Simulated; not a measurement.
# Glassy Na2Si4O9 (165 atoms): from LDA to hybrid functionals, part 2 of 3

Wanted: a ladder of functionals for glassy Na2Si4O9 (165 atoms) at one geometry.

Kohn-Sham DFT, PBE, PAW (set soft_2), plane waves.

The cell: 22 Na, 99 O and 44 Si. The quench rate of 20 K/ps is many orders above laboratory rates. The starting topology of bonds comes from the classical model. The Brillouin zone is sampled at Γ only, in a cell whose shortest periodic width is 13 Å.

So far. Step 3 (Functional HSE06): Forces differ from the reference by 169 meV/Å r.m.s., 13 % of their size; the pressure by -4.2 GPa and the gap by +1.6 eV. It took 2 min and 17 cycles; the reference's time can't be set against it, since the two runs asked for unlike analyses.

## Step 4: Functional r2SCAN (500 eV)

The meta-GGA r2SCAN uses the kinetic energy density as well as the density and its gradient. Besides, the cutoff goes from 420 to 500 eV.

This step: Kohn-Sham DFT, r2SCAN, PAW (set soft_2), plane waves.

The input, input.yaml:

```yaml
crystal:
  lattice:
    - [13.2385, 0.0, 0.0]
    - [0.0, 13.2385, 0.0]
    - [0.0, 0.0, 13.2385]
  atoms:
    [... the 165 atom lines of step 2 ...]
kpoints:
  mp_grid: { grid: [1, 1, 1] }
hamiltonian:
  xc: r2scan
scf:
  occupations: { method: fermi_dirac, width: 0.025 }
output:
  forces: true
  stress: true
  populations: true
  dos:
    method: { smearing: { sigma: 0.08 } }
    de: 0.1
    projected: { site_lists: { Na: [Na], O: [O], Si: [Si] } }
  eigenvalues: true
```

The run is started by

```console
dft run input.yaml --threads 6 --pin off --max-ram 102400MiB --backend cuda --events-out ev --progress --plain --runs-dir out
```

The program printed:

```text
[...]
GPU FFT provider: cuFFT
GPU libraries: cuBLAS 13.8.2, cuFFT 12.4.0, cuSOLVER 12.3.4
Crystal: 165 atoms, lattice volume = 2320.151 Å³
Basis set: ecut = 500 eV, 58893 PW (Γ), exchange–correlation on 400×400×400 points (64 copies of the dense FFT grid, shifted against one another)
Bands: 649, of which v1, the nominal top of the filled ones, is band 484 counted from 1 (483 counted from 0)
Symmetry: 1 space group operations
[...]
k-points: 1
[...]
GPU buffer pool allocated for 1000000 grid points (all kernels)
[...]
SCF iter   1: F=—  HF=-117339.487804 eV  |F-HF|=—  |Δ(HF+E_count)|=         —  Δρ=8.01e-3  dr2=1.44e0  dr2_τ=1.25e1  ethr=1.77e-3  ⟨swp⟩=5.0  Hψ=2535  notcnv=0  defer=150
[...]
SCF iter   9: F=—  HF=-117343.578416 eV  |F-HF|=—  |Δ(HF+E_count)|=   3.12e-7  Δρ=2.27e-6  dr2=1.43e-7  dr2_τ=1.19e-8  ethr=2.32e-10  ⟨swp⟩=2.0  Hψ=816  notcnv=0  defer=156
SCF iter  10: F=-117343.578416 eV  HF=-117343.578416 eV  |F-HF|=3.22e-9  |Δ(HF+E_count)|=   1.79e-7  Δρ=1.68e-6  dr2=5.58e-8  dr2_τ=7.04e-9  ethr=1.03e-11  ⟨swp⟩=17.0  Hψ=4044  notcnv=0
SCF 1 converged in 10 iterations: F = -117343.578416 eV  dr2 = 5.58e-8
[...]
SCF converged after 10 iterations
Free energy (F): -117343.578416 eV
[...]
Internal energy: -117343.578416 eV  (E = F + TS)
E sigma→0 (E₀):  -117343.578416 eV
Fermi energy:    5.048932 eV
[...]
Σ components = -117343.578416   (vs F -117343.578416, Δ=0.00e0)
--- Forces (eV/Å), atoms counted from 1 ---
  atom   1  Na    -0.67489185     0.17017809     0.21235729
  atom   2  Na     0.42426165    -1.35124810     0.49080322
  atom   3  Na    -0.20079137    -0.10310293    -0.48511146
  atom   4  Na     0.22091650    -0.17470189     0.58710414
[...]
atom 165  Si     2.78242621     3.33502236     1.13442836
  max |Σ_I F_I| component: 2.03e-4 eV/Å
--- Stress (GPa, compression-positive) ---
        0.160101       0.225134       0.242580
        0.225134       1.309347       1.145755
        0.242582       1.145756       1.527072
  P = ⅓ Tr σ = 0.9988 GPa (9.988 kbar)
--- Band table (eV) ---
[...]
--- Löwdin populations: 165 sites ---
  site symbol       q [e]
     0     Na      8.1893
     1     Na      8.1979
     2     Na      8.1790
[...]
164     Si      2.1384
  spilling = 0.010934 (of n_electrons = 968.000000)
```

Elapsed: 8.1 s, on 1 × NVIDIA H100 80GB HBM3 with 6 threads of AMD EPYC 7R13 (Zen 3), shared host; peak memory 1.7 GiB.

That memory is the host's; the program planned up to 7.6 GiB on the GPU.

Forces differ from the reference by 133 meV/Å r.m.s., 9.9 % of their size; the pressure by -4.3 GPa and the gap by +0.55 eV.

## Step 5: Functional LDA

LDA has no gradient correction and tends to overbind.

This step: Kohn-Sham DFT, LDA, PAW (set soft_2), plane waves.

input.yaml, as its differences from that of step 4:

```diff
@@ -10,3 +10,3 @@
 hamiltonian:
-  xc: r2scan
+  xc: lda
 scf:
```

The program printed:

```text
[...]
GPU FFT provider: cuFFT
GPU libraries: cuBLAS 13.8.2, cuFFT 12.4.0, cuSOLVER 12.3.4
Crystal: 165 atoms, lattice volume = 2320.151 Å³
Basis set: ecut = 420 eV, 45385 PW (Γ)
Bands: 649, of which v1, the nominal top of the filled ones, is band 484 counted from 1 (483 counted from 0)
Symmetry: 1 space group operations
[...]
k-points: 1
[...]
GPU buffer pool allocated for 729000 grid points (all kernels)
[...]
SCF iter   1: F=—  HF=-114186.472478 eV  |F-HF|=—  |Δ(HF+E_count)|=         —  Δρ=1.32e-2  dr2=3.64e0  ethr=1.77e-3  ⟨swp⟩=5.0  Hψ=2794  notcnv=0  defer=151
[...]
SCF iter  10: F=—  HF=-114185.351650 eV  |F-HF|=—  |Δ(HF+E_count)|=   3.20e-8  Δρ=2.75e-6  dr2=1.72e-7  ethr=7.60e-11  ⟨swp⟩=2.0  Hψ=885  notcnv=0  defer=160
SCF iter  11: F=-114185.351650 eV  HF=-114185.351650 eV  |F-HF|=6.08e-9  |Δ(HF+E_count)|=   3.60e-8  Δρ=8.00e-7  dr2=1.87e-8  ethr=1.03e-11  ⟨swp⟩=16.0  Hψ=3731  notcnv=0
SCF 1 converged in 11 iterations: F = -114185.351650 eV  dr2 = 1.87e-8
[...]
SCF converged after 11 iterations
Free energy (F): -114185.351650 eV
[...]
Internal energy: -114185.351650 eV  (E = F + TS)
E sigma→0 (E₀):  -114185.351650 eV
Fermi energy:    4.664330 eV
[...]
Σ components = -114185.351650   (vs F -114185.351650, Δ=0.00e0)
--- Forces (eV/Å), atoms counted from 1 ---
  atom   1  Na    -0.66658713     0.14086865     0.06170556
  atom   2  Na     0.37974804    -1.29779328     0.48621690
  atom   3  Na    -0.21459051    -0.14392629    -0.43532879
  atom   4  Na     0.13694254    -0.19592860     0.50309330
[...]
atom 165  Si     2.68446429     3.26206684     1.10053607
  max |Σ_I F_I| component: 2.80e-4 eV/Å
--- Stress (GPa, compression-positive) ---
       -1.752531       0.239953       0.204155
        0.239953      -0.600616       1.036254
        0.204155       1.036254      -0.465480
  P = ⅓ Tr σ = -0.9395 GPa (-9.395 kbar)
--- Band table (eV) ---
[...]
--- Löwdin populations: 165 sites ---
  site symbol       q [e]
     0     Na      8.2151
     1     Na      8.2241
     2     Na      8.2027
[...]
164     Si      2.2503
  spilling = 0.011230 (of n_electrons = 968.000000)
```

Elapsed: 6.6 s, on 1 × NVIDIA H100 80GB HBM3 with 6 threads; peak memory 1.3 GiB; 8.6 s of CPU time.

That memory is the host's; the program planned up to 6.4 GiB on the GPU.

Forces differ from the reference by 167 meV/Å r.m.s., 12 % of their size; the pressure by -6.2 GPa and the gap by -0.13 eV.

## Step 6: Functional PBE0

PBE0 mixes in a quarter of exact exchange at all ranges.

This step: Kohn-Sham DFT, PBE0, PAW (set soft_2), plane waves.

input.yaml, as its differences from that of step 5:

```diff
@@ -10,3 +10,3 @@
 hamiltonian:
-  xc: lda
+  xc: pbe0
 scf:
```

The program printed:

```text
[...]
GPU FFT provider: cuFFT
GPU libraries: cuBLAS 13.8.2, cuFFT 12.4.0, cuSOLVER 12.3.4
Crystal: 165 atoms, lattice volume = 2320.151 Å³
Basis set: ecut = 420 eV, 45385 PW (Γ), exchange–correlation on 180×180×180 points (8 copies of the dense FFT grid, shifted against one another)
Bands: 649, of which v1, the nominal top of the filled ones, is band 484 counted from 1 (483 counted from 0)
Symmetry: 1 space group operations
[...]
k-points: 1
[...]
GPU buffer pool allocated for 729000 grid points (all kernels)
[...]
SCF iter   1: F=—  HF=-117013.734598 eV  |F-HF|=—  |Δ(HF+E_count)|=         —  Δρ=2.11e-3  dr2=1.70e-1  ethr=1.77e-3  ⟨swp⟩=17.0  Hψ=4130  notcnv=0  reapply=1
[...]
SCF iter   5: F=-117013.724064 eV  HF=-117013.723981 eV  |F-HF|=8.33e-5  |Δ(HF+E_count)|=   6.39e-4  Δρ=8.62e-5  dr2=8.90e-5  ethr=9.01e-9  ⟨swp⟩=5.0  Hψ=2592  notcnv=0  defer=10
SCF 1 stopped early in 5 iterations: F = -117013.724064 eV  dr2 = 8.90e-5
[...]
GPU FFT provider: cuFFT
GPU libraries: cuBLAS 13.8.2, cuFFT 12.4.0, cuSOLVER 12.3.4
[...]
GPU buffer pool allocated for 729000 grid points (all kernels)
[...]
Exchange kernel: α = 0.2500, full range, Wigner–Seitz truncation, v(0) = 6006.4855 eV·Å³, q-mesh 1×1×1, nearest image of the exchange supercell L = 13.24 Å, pair-density grid 64×64×64, without the augmentation charges, whose exchange is taken in its separable form (sized by the pseudopotential files, [...]
Frozen-core exchange: fock
SCF iter   1: F=—  HF=-117049.715611 eV  |F-HF|=—  |Δ(HF+E_count)|=         —  Δρ=6.60e-3  dr2=8.45e-1  ethr=9.19e-8  ⟨swp⟩=20.0  Hψ=4924  notcnv=2  reapply=1
[...]
SCF iter   6: F=—  HF=-117049.766692 eV  |F-HF|=—  |Δ(HF+E_count)|=   6.42e-4  Δρ=1.59e-4  dr2=6.35e-4  ethr=9.19e-8  ⟨swp⟩=5.0  Hψ=1603  notcnv=0
SCF iter   7: F=-117049.766521 eV  HF=-117049.766534 eV  |F-HF|=1.23e-5  |Δ(HF+E_count)|=   1.58e-4  Δρ=3.02e-5  dr2=3.11e-5  ethr=5.42e-8  ⟨swp⟩=4.0  Hψ=1255  notcnv=0
SCF 2 stopped early in 7 iterations: F = -117049.766521 eV  dr2 = 3.11e-5
[...]
hybrid outer 1: dexx = +3.982e-1 eV, tail = 3.54e-4 eV
GPU FFT provider: cuFFT
GPU libraries: cuBLAS 13.8.2, cuFFT 12.4.0, cuSOLVER 12.3.4
GPU buffer pool allocated for 729000 grid points (all kernels)
[...]
Frozen-core exchange: fock
SCF iter   1: F=—  HF=-117049.763395 eV  |F-HF|=—  |Δ(HF+E_count)|=         —  Δρ=3.54e-5  dr2=2.02e-5  ethr=1.83e-7  ⟨swp⟩=20.0  Hψ=2800  notcnv=2  reapply=1
[...]
SCF iter   5: F=-117049.763397 eV  HF=-117049.763397 eV  |F-HF|=8.59e-9  |Δ(HF+E_count)|=   6.75e-8  Δρ=8.79e-7  dr2=1.13e-8  ethr=9.18e-12 (applied; sched 1.30e-12)  ⟨swp⟩=7.0  Hψ=1617  notcnv=0  defer=36
SCF 3 converged in 5 iterations: F = -117049.763397 eV  dr2 = 1.13e-8
[...]
Free energy (F): -117049.763397 eV
Frozen-core exchange: fock
[...]
Internal energy: -117049.763397 eV  (E = F + TS)
E sigma→0 (E₀):  -117049.763397 eV
Fermi energy:    4.733093 eV
[...]
Σ components = -117049.763397   (vs F -117049.763397, Δ=1.46e-11)
--- Forces (eV/Å), atoms counted from 1 ---
  atom   1  Na    -0.69163350     0.16632370     0.19311534
  atom   2  Na     0.42465316    -1.36958615     0.49424067
  atom   3  Na    -0.20946865    -0.09249405    -0.50129462
  atom   4  Na     0.21174692    -0.18234310     0.57678488
[...]
atom 165  Si     2.80848120     3.34308141     1.16026977
  max |Σ_I F_I| component: 2.39e-4 eV/Å
--- Stress (GPa, compression-positive) ---
        0.156110       0.218058       0.238781
        0.218059       1.313788       1.139526
        0.238781       1.139524       1.495642
  P = ⅓ Tr σ = 0.9885 GPa (9.885 kbar)
--- Band table (eV) ---
[...]
--- Löwdin populations: 165 sites ---
  site symbol       q [e]
     0     Na      8.1823
     1     Na      8.1923
     2     Na      8.1735
[...]
164     Si      2.1420
  spilling = 0.011074 (of n_electrons = 968.000000)
```

Run time: 1.9 min. Hardware: 1 × NVIDIA H100 80GB HBM3 with 6 threads; peak memory 8.1 GiB; 8.1 min of CPU time.

That memory is the host's; the program planned up to 8.2 GiB on the GPU.

Forces differ from the reference by 172 meV/Å r.m.s., 13 % of their size; the pressure by -4.3 GPa and the gap by +2.3 eV. It took 1.9 min and 17 cycles; the reference's time can't be set against it, since the two runs asked for unlike analyses.

## Step 7: Functional PBEsol

PBEsol restores the gradient expansion of exchange for slowly varying densities and usually gives shorter bonds in solids than PBE.

This step: Kohn-Sham DFT, PBEsol, PAW (set soft_2), plane waves.

input.yaml, as its differences from that of step 6:

```diff
@@ -10,3 +10,3 @@
 hamiltonian:
-  xc: pbe0
+  xc: pbesol
 scf:
```

The program printed:

```text
[...]
GPU FFT provider: cuFFT
GPU libraries: cuBLAS 13.8.2, cuFFT 12.4.0, cuSOLVER 12.3.4
Crystal: 165 atoms, lattice volume = 2320.151 Å³
Basis set: ecut = 420 eV, 45385 PW (Γ), exchange–correlation on 180×180×180 points (8 copies of the dense FFT grid, shifted against one another)
Bands: 649, of which v1, the nominal top of the filled ones, is band 484 counted from 1 (483 counted from 0)
Symmetry: 1 space group operations
[...]
k-points: 1
[...]
GPU buffer pool allocated for 729000 grid points (all kernels)
[...]
SCF iter   1: F=—  HF=-115501.780049 eV  |F-HF|=—  |Δ(HF+E_count)|=         —  Δρ=1.10e-2  dr2=2.23e0  ethr=1.77e-3  ⟨swp⟩=5.0  Hψ=2794  notcnv=0  defer=151
[...]
SCF iter   9: F=—  HF=-115501.151998 eV  |F-HF|=—  |Δ(HF+E_count)|=   2.62e-6  Δρ=5.05e-6  dr2=5.11e-7  ethr=1.74e-10  ⟨swp⟩=2.0  Hψ=898  notcnv=0  defer=160
SCF iter  10: F=-115501.151998 eV  HF=-115501.151998 eV  |F-HF|=3.48e-8  |Δ(HF+E_count)|=   2.01e-7  Δρ=1.60e-6  dr2=6.22e-8  ethr=1.03e-11  ⟨swp⟩=14.0  Hψ=4163  notcnv=0
SCF 1 converged in 10 iterations: F = -115501.151998 eV  dr2 = 6.22e-8
[...]
SCF converged after 10 iterations
Free energy (F): -115501.151998 eV
[...]
Internal energy: -115501.151998 eV  (E = F + TS)
E sigma→0 (E₀):  -115501.151998 eV
Fermi energy:    5.026801 eV
[...]
Σ components = -115501.151998   (vs F -115501.151998, Δ=0.00e0)
--- Forces (eV/Å), atoms counted from 1 ---
  atom   1  Na    -0.66523153     0.17048223     0.20267906
  atom   2  Na     0.41366490    -1.36089043     0.49977730
  atom   3  Na    -0.20977624    -0.10334767    -0.49354035
  atom   4  Na     0.22215976    -0.15658325     0.56698100
[...]
atom 165  Si     2.68955961     3.34040415     1.07914177
  max |Σ_I F_I| component: 5.26e-5 eV/Å
--- Stress (GPa, compression-positive) ---
        2.090710       0.255991       0.224408
        0.255991       3.229546       1.102476
        0.224408       1.102475       3.389389
  P = ⅓ Tr σ = 2.9032 GPa (29.032 kbar)
--- Band table (eV) ---
[...]
--- Löwdin populations: 165 sites ---
  site symbol       q [e]
     0     Na      8.2054
     1     Na      8.2149
     2     Na      8.1933
[...]
164     Si      2.2306
  spilling = 0.011145 (of n_electrons = 968.000000)
```

It took 5.7 s on 1 × NVIDIA H100 80GB HBM3 with 6 threads; peak memory 1.3 GiB.

That memory is the host's; the program planned up to 6.4 GiB on the GPU.

Forces differ from the reference by 59 meV/Å r.m.s., 4.4 % of their size; the pressure by -2.3 GPa and the gap by -0.017 eV.

## Step 8: Functional B3LYP

B3LYP mixes in a fifth of exact exchange at all ranges, with LYP correlation.

This step: Kohn-Sham DFT, B3LYP, PAW (set soft_2), plane waves.

input.yaml, as its differences from that of step 7:

```diff
@@ -10,3 +10,3 @@
 hamiltonian:
-  xc: pbesol
+  xc: b3lyp
 scf:
```

The program printed:

```text
[...]
GPU FFT provider: cuFFT
GPU libraries: cuBLAS 13.8.2, cuFFT 12.4.0, cuSOLVER 12.3.4
Crystal: 165 atoms, lattice volume = 2320.151 Å³
Basis set: ecut = 420 eV, 45385 PW (Γ), exchange–correlation on 180×180×180 points (8 copies of the dense FFT grid, shifted against one another)
Bands: 649, of which v1, the nominal top of the filled ones, is band 484 counted from 1 (483 counted from 0)
Symmetry: 1 space group operations
[...]
k-points: 1
[...]
GPU buffer pool allocated for 729000 grid points (all kernels)
[...]
SCF iter   1: F=—  HF=-117431.726090 eV  |F-HF|=—  |Δ(HF+E_count)|=         —  Δρ=1.25e-2  dr2=2.28e0  ethr=1.77e-3  ⟨swp⟩=14.0  Hψ=4108  notcnv=0  reapply=1
[...]
SCF iter   4: F=—  HF=-117431.033903 eV  |F-HF|=—  |Δ(HF+E_count)|=   1.88e-3  Δρ=6.42e-4  dr2=5.51e-3  ethr=1.62e-6  ⟨swp⟩=6.0  Hψ=1490  notcnv=0  defer=9
SCF iter   5: F=-117431.034042 eV  HF=-117431.034036 eV  |F-HF|=5.72e-6  |Δ(HF+E_count)|=   1.34e-4  Δρ=1.16e-4  dr2=1.83e-4  ethr=5.69e-7  ⟨swp⟩=6.0  Hψ=1414  notcnv=0  defer=9
SCF 1 stopped early in 5 iterations: F = -117431.034042 eV  dr2 = 1.83e-4
[...]
GPU FFT provider: cuFFT
GPU libraries: cuBLAS 13.8.2, cuFFT 12.4.0, cuSOLVER 12.3.4
[...]
GPU buffer pool allocated for 729000 grid points (all kernels)
[...]
Frozen-core exchange: fock
SCF iter   1: F=—  HF=-117497.488627 eV  |F-HF|=—  |Δ(HF+E_count)|=         —  Δρ=5.41e-3  dr2=5.97e-1  ethr=1.89e-7  ⟨swp⟩=20.0  Hψ=4616  notcnv=0  reapply=1
[...]
SCF iter   6: F=—  HF=-117497.450215 eV  |F-HF|=—  |Δ(HF+E_count)|=   1.63e-3  Δρ=1.07e-4  dr2=2.47e-4  ethr=2.55e-8  ⟨swp⟩=7.0  Hψ=1892  notcnv=0
SCF iter   7: F=-117497.450141 eV  HF=-117497.450147 eV  |F-HF|=6.17e-6  |Δ(HF+E_count)|=   6.77e-5  Δρ=1.94e-5  dr2=1.63e-5  ethr=2.45e-8  ⟨swp⟩=4.0  Hψ=1290  notcnv=0
SCF 2 stopped early in 7 iterations: F = -117497.450141 eV  dr2 = 1.63e-5
[...]
hybrid outer 1: dexx = +1.979e-1 eV, tail = 1.48e-4 eV
GPU FFT provider: cuFFT
GPU libraries: cuBLAS 13.8.2, cuFFT 12.4.0, cuSOLVER 12.3.4
GPU buffer pool allocated for 729000 grid points (all kernels)
[...]
Frozen-core exchange: fock
SCF iter   1: F=—  HF=-117497.448746 eV  |F-HF|=—  |Δ(HF+E_count)|=         —  Δρ=3.64e-5  dr2=2.29e-5  ethr=7.67e-8  ⟨swp⟩=20.0  Hψ=2811  notcnv=7  reapply=1
[...]
SCF iter   5: F=-117497.448740 eV  HF=-117497.448740 eV  |F-HF|=5.97e-10  |Δ(HF+E_count)|=   8.21e-9  Δρ=4.45e-7  dr2=3.47e-9  ethr=7.74e-12 (applied; sched 2.84e-12)  ⟨swp⟩=5.0  Hψ=1193  notcnv=0  defer=7
SCF 3 converged in 5 iterations: F = -117497.448740 eV  dr2 = 3.47e-9
[...]
Free energy (F): -117497.448741 eV
Frozen-core exchange: fock
[...]
Internal energy: -117497.448741 eV  (E = F + TS)
E sigma→0 (E₀):  -117497.448741 eV
Fermi energy:    4.862195 eV
[...]
Σ components = -117497.448741   (vs F -117497.448741, Δ=0.00e0)
--- Forces (eV/Å), atoms counted from 1 ---
  atom   1  Na    -0.68447623     0.14494047     0.20787728
  atom   2  Na     0.43809262    -1.33904718     0.46135049
  atom   3  Na    -0.21400626    -0.08350222    -0.48814306
  atom   4  Na     0.19182326    -0.19913049     0.57519185
[...]
atom 165  Si     2.73601303     3.27610031     1.13391551
  max |Σ_I F_I| component: 1.75e-4 eV/Å
--- Stress (GPa, compression-positive) ---
        1.489723       0.200047       0.213726
        0.200046       2.642666       1.136533
        0.213725       1.136536       2.822739
  P = ⅓ Tr σ = 2.3184 GPa (23.184 kbar)
--- Band table (eV) ---
[...]
--- Löwdin populations: 165 sites ---
  site symbol       q [e]
     0     Na      8.1888
     1     Na      8.1970
     2     Na      8.1791
[...]
164     Si      2.1379
  spilling = 0.010859 (of n_electrons = 968.000000)
```

The job ended after 2 min (1 × NVIDIA H100 80GB HBM3 with 6 threads; peak memory 8.1 GiB; 8.5 min of CPU time).

That memory is the host's; the program planned up to 8.2 GiB on the GPU.

Forces differ from the reference by 151 meV/Å r.m.s., 11 % of their size; the pressure by -2.9 GPa and the gap by +1.9 eV. It took 2 min and 17 cycles; the reference's time can't be set against it, since the two runs asked for unlike analyses.

(Continued in part 3 of 3.)

[Logs are printed without paths, hosts, clocks, repeated set-up lines and the standing remarks that a program may print on its own settings, such as how far it seeks lower states.]

[Hosts, paths, dates, database ids (printed as entryN), source tags and the programs' standing remarks are cut or masked in the printed files.]
